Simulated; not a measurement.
Computed results, one entry a study.

Ba2H3F (built on the sites of a database entry of Ba2H3I): phonons and vibrational spectra. It takes space group P-3m1 (No. 164, trigonal). Conventional cell: a = 4.294 Å, b = 4.294 Å, c = 5.979 Å, α = 90.00°, β = 90.00°, γ = 120.00°. Ba has 7 H at 2.49 to 2.89 Å and 3 F at 2.90 Å nearest. Nearest to H lie 4 Ba at 2.49 to 2.74 Å and 3 H at 2.77 Å. H has 6 H at 2.77 Å and 6 Ba at 2.89 Å nearest. Nearest to F lie 6 Ba at 2.90 Å. Farther neighbours and most contacts between anions are not listed. The calculation used DFT PBEsol, scalar-relativistic, plane waves, PAW, with cutoff 420 eV, 6×6×4 k-mesh, 2×2×2 q-mesh, fixed occupations in one of its runs. The space group after relaxation (within 0.01 Å) is P-3m1 and the volume per atom is 15.9 Å³. The gap on the k-mesh is 1.81 eV, the highest optical mode at the zone centre (no LO-TO term) is 1012 cm⁻¹ and the top of the zone-centre spectrum with the field is 1113 cm⁻¹. The lowest optical zone-centre mode is 77.0 cm⁻¹. The mean high-frequency dielectric constant is 4.59, the mean static dielectric constant is 18.7 and the largest Born charge (third of the trace) is 2.39 e. The lowest mode on the q mesh (acoustic modes at Γ apart) is -34.0 cm⁻¹. The highest frequency on the path or at a solved wavevector is 1113 cm⁻¹ and for “imaginary modes on the 2×2×2 q mesh” the answer is yes. It took 5 runs, 87 s in all on 8 threads of Arm Neoverse V2, shared host (the runs of this entry). Modes are clearly imaginary (beyond 10i cm⁻¹) at 1 of the 4 irreducible wavevectors, most at q = (0, -0.5, -0.5) (34.0i cm⁻¹), so this structure is not a minimum of the energy. Without the field, the optical modes at Γ span 77 to 1012 cm⁻¹. The structure was built from a prototype and need not be the compound's stable phase. The program's warnings: phonon interpolation lacks quadrupole term and vibrations at or below zero. The program warns that the interpolation holds no quadrupole term, so branches close to Γ can be off in this crystal. Spin-orbit coupling is left out, which can matter for the heavy elements here. The starting cell was built on a prototype and not taken from a measurement, so the phase need not exist. With the macroscopic field of the longitudinal modes the top of the zone-centre spectrum lies at 1113 cm⁻¹, against 1012 cm⁻¹ without it. With the field response the log warns that the k mesh is coarse for the force constants too, so the frequencies may not be converged. The q mesh stands for a supercell only 8.6 Å across, so branches between the solved wavevectors are rough. These are harmonic frequencies at zero temperature: anharmonic shifts, linewidths and thermal expansion are left out.

[Hosts, paths, dates, database ids (printed as entryN), source tags and the programs' standing remarks are cut or masked in the printed files.]
